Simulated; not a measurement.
# Twisted 1T-MgBr2 bilayer, 87.80° (78 atoms): cheaper and dearer calculations compared, part 2 of 2

Aim: see how far forces, energy and gap of twisted 1T-MgBr2 bilayer, 87.80° (78 atoms) move when the settings change, and what each change costs. A setting counts as converged where the r.m.s. difference of forces stays under 1 % of the r.m.s. force.

Kohn-Sham DFT, PBE+D4, PAW (set soft_2), plane waves.

The cell: 26 Mg and 52 Br. Beside vacuum, support functions can miss their usual error bounds without a warning. Sampling is at Γ alone, for a cell whose shortest periodic width is 12 Å.

So far. Step 5 (Support functions high): Forces differ from the reference by 0.23 meV/Å r.m.s., 0.20 % of their size, well within a tolerance of 1 %; the energy by -0.67 meV/atom. It took 7.4 min and 24 cycles; the reference's time can't be set against it, since the two runs asked for unlike analyses. Step 6 (Spin polarised): Forces differ from the reference by 0.003 meV/Å r.m.s., 0.0027 % of their size.

## (8) What the reference run shows (continued)

Valence density in the ca plane at fractional y = 0.087, with atoms of Br and Mg within 0.2 Å of it. It is the smooth field of the valence electrons, not physical close to the nuclei.

Ten steps, logarithmic in the rise over the least value, from '0' (0 e/Å³) to '9' (17 e/Å³), each cell a mean:
```
23443210000000001234432100000000000000000000
24444310000000000112221110000000000000000000
23443210000000000000015772000000000000000000
01222111000000000000015872000000000000000000
00001378510000000011111221110000000000000000
00001599610000000011111011222110000000000000
00001144211100000011111012333210000000000000
00111001122221000001100012233210000000000000
00111001234432100000001111111100000000000000
00000001234432100000112331000000000000000000
00000001122221000001111111111000000000000000
00111111111000000000000012333210000000000000
01111111001000000000000013433431000000000000
00111001122221000000000023423431000000000000
00000001234443100001100012344320000000000000
00000001343243210123321101111100000000000000
00010001234432101244432100000000000000000000
12332110112211001234432100000000000000000000
24444310000000000122221001222100000000000000
24444310000000000000100012233210000000000000
12333210011110000000000011222210000000000000
00111101122211000122221101111000000000000000
00000001122211001344432100000000000000000000
01121110111100002343443100000000000000000000
```
Columns run along c (16.0 Å, from fractional 0.24 to 1.00 of the cell), rows up along a (13.8 Å). Atoms in or near the plane, at fractional coordinates: Br at (0.43, 0.36), Mg at (0.36, 0.77), Br at (0.72, 0.44).

Mean Löwdin charges: Br -0.61, Mg +1.41 e (they miss 0.77 % of the electrons, so they add up to more than the cell's charge). The potential stands 7.16 eV above the highest filled level over the upper face and 7.15 eV under the lower one, a reading of the ionisation potential at this level on the run's k-points.

## (9) Structure statistics

Bonds and neighbours are counted at the geometry of the runs.

Normalised to the volume that the atoms fill. g(r), total and by pair (bins of 0.1 Å):

```tsv
r (Å)	total	Br-Br	Br-Mg	Mg-Mg
2.55	0.00	0.00	0.00	0.00
2.65	10.30	0.00	23.20	0.00
2.75	0.19	0.00	0.43	0.00
2.85	0.00	0.00	0.00	0.00
2.95	0.00	0.00	0.00	0.00
3.05	0.00	0.00	0.00	0.00
3.15	0.10	0.22	0.00	0.00
3.25	0.09	0.20	0.00	0.00
3.35	0.04	0.09	0.00	0.00
3.45	0.16	0.36	0.00	0.00
3.55	0.04	0.08	0.00	0.00
3.65	0.25	0.56	0.00	0.00
3.75	3.06	6.42	0.00	1.81
3.85	7.26	11.00	0.00	21.20
3.95	0.15	0.35	0.00	0.00
4.05	0.06	0.13	0.00	0.00
4.15	0.08	0.19	0.00	0.00
4.25	0.05	0.12	0.00	0.00
4.35	0.05	0.12	0.00	0.00
4.45	0.07	0.16	0.00	0.00
4.55	0.12	0.26	0.00	0.00
4.65	3.59	0.15	7.93	0.00
4.75	0.19	0.14	0.29	0.00
4.85	0.24	0.18	0.37	0.00
4.95	0.14	0.00	0.31	0.00
5.05	0.19	0.17	0.25	0.00
5.15	0.14	0.12	0.20	0.00
5.25	0.24	0.27	0.27	0.00
5.35	1.41	2.99	0.19	0.00
5.45	0.21	0.11	0.36	0.00
5.55	0.20	0.14	0.32	0.00
5.65	0.10	0.14	0.10	0.00
5.75	0.17	0.07	0.33	0.00
5.85	0.15	0.09	0.25	0.00
5.95	0.32	0.18	0.54	0.00
6.05	4.15	0.18	9.16	0.00
6.15	0.29	0.28	0.26	0.45
6.25	0.18	0.19	0.14	0.33
6.35	0.34	0.46	0.24	0.32
6.45	0.30	0.34	0.23	0.42
6.55	2.31	4.65	0.20	1.40
6.65	2.54	3.63	0.27	7.26
6.75	0.30	0.40	0.17	0.47
6.85	0.27	0.32	0.23	0.18
```

Bonds by pair of elements; cutoffs follow the first minimum of g(r), held within bounds set by covalent radii, and pairs that aren't listed don't count as bonded:

```tsv
pair A-B	cutoff (Å)	bonds	mean length (Å)	spread (Å)	shortest (Å)	B about A	A about B
Br-Mg	3.08	156	2.67	0.015	2.63	3	6
```

How many atoms have how many bonded neighbours:

```tsv
element	mean	3	6
Br	3	52	0
Mg	6	0	26
```

Bond angles (no mean is given where the spread exceeds 20°):

```tsv
angle	count	mean (°)	spread (°)
Br-Mg-Br	390	-	-
Mg-Br-Mg	156	91.5	0.4
```

First main peaks of g(r), for some of the pairs, lie near 3.79 Å (Br-Br), 2.67 Å (Br-Mg) and 3.82 Å (Mg-Mg). Counting bonds as in the table, all Br atoms have 3 and all Mg atoms have 6 bonded neighbours.

Local excerpt of 14 atoms (numbers count through the whole input) about Br14, picked at random; x, y, z are measured from there.

```tsv
atom	x	y	z	distance (Å)	bonds	Löwdin charge (e)	Fx	Fy	Fz (eV/Å)
Br14	0.00	0.00	0.00	0.00	3	-0.61	-0.085	-0.113	-0.045
Mg16	-1.58	1.51	-1.47	2.63	6	1.41	-0.066	0.026	-0.076
Mg13	-0.53	-2.14	-1.49	2.66	6	1.41	0.019	-0.108	0.048
Mg25	2.12	0.59	-1.49	2.66	6	1.41	0.040	0.073	0.015
Br51	1.24	0.40	3.13	3.39	3	-0.61	0.100	0.048	0.198
Br18	0.54	2.12	-2.97	3.69	3	-0.61	-0.019	0.032	-0.175
Br6	-2.10	-0.64	-3.00	3.72	3	-0.61	-0.049	0.103	-0.097
Br15	1.59	-1.55	-2.98	3.72	3	-0.61	0.015	0.037	-0.138
Br17	-1.05	3.65	0.02	3.80	3	-0.61	0.046	0.185	-0.519
Br26	2.65	2.75	0.03	3.81	3	-0.61	0.057	-0.149	-0.202
Br23	3.71	-0.91	0.01	3.82	3	-0.61	-0.024	0.070	-0.056
Br5	-3.72	0.90	0.03	3.82	3	-0.61	0.030	0.078	-0.098
Br2	-2.65	-2.75	0.00	3.82	3	-0.61	0.066	-0.020	-0.026
Br11	1.07	-3.70	0.02	3.85	3	-0.61	0.147	0.021	-0.362
```

The column of bonds counts only the pairs Br-Mg within 3.08 Å; other neighbours, such as metal atoms beside each other in a compound, aren't counted, and periodic images can show an atom twice.

## (10) What came out

```json
{
 "free energy per atom": "-2498.4112 eV/atom",
 "r.m.s. force component": "0.1161 eV/Å",
 "gap (highest filled to lowest empty level)": "4.571 eV",
 "potential in mid-vacuum, over the Fermi level": "7.158 eV",
 "wall time of the 5 DFT runs": "11 min"
}
```

What this shows: No finished run tests a higher cutoff or a denser k-mesh on its own, so convergence there is open. Of the numerical variants, support functions high (0.20 %) and support functions low (0.35 %) stay within 1 % of the reference. The change to functional r2SCAN+D4 (500 eV) moves the forces by 41 meV/Å r.m.s. (36 %). Left aside here: spin polarised (0.003 meV/Å). At 78 atoms the fastest of the runs at a preset level, support functions low, takes roughly 5.0 times the time of plane waves (whose run also made extra analyses, so the like-for-like ratio is larger), in 13 SCF cycles against 7. Differences between support functions and plane waves include what basis error the plane-wave run still has.

The highest filled and lowest empty levels differ by 4.57 eV at Γ alone; the mesh holds the band edges only if they fold onto it, so the gap at this level can be narrower or closed, while semilocal functionals tend to narrow gaps against experiment. The potential stands 7.16 eV above the highest filled level over the upper face and 7.15 eV under the lower one, a reading of the ionisation potential at this level on the run's k-points. Counting bonds as in the table, all Br atoms have 3 and all Mg atoms have 6 bonded neighbours.

What to keep in mind: In the spin-polarised runs the search for a state of lower energy was switched off. The geometry was built by rule, was displaced at random and isn't relaxed at this level: its force components are 0.12 eV/Å r.m.s.

Wall times in the study that this comes from, which may hold more runs than are used here (SCF and DOS, MgBr2, 78 atoms, k-mesh 1×1×1), all on 8 threads of Intel Xeon Platinum 8375C at 2.90GHz (Ice Lake), shared host:

| level | cutoff | wall time |
| --- | --- | --- |
| PBE+D4 | 420 eV | 25 s |
| r2SCAN+D4 | 500 eV | 60 s |
| PBE+D4, low-accuracy support functions | 420 eV | 2.1 min |
| PBE+D4, high-accuracy support functions | 420 eV | 7.4 min |
| PBE+D4, spin-polarised | 420 eV | 19 s |

[Logs are printed without paths, hosts, clocks, repeated set-up lines and the standing remarks that a program may print on its own settings, such as how far it seeks lower states.]

[Hosts, paths, dates, database ids (printed as entryN), source tags and the programs' standing remarks are cut or masked in the printed files.]
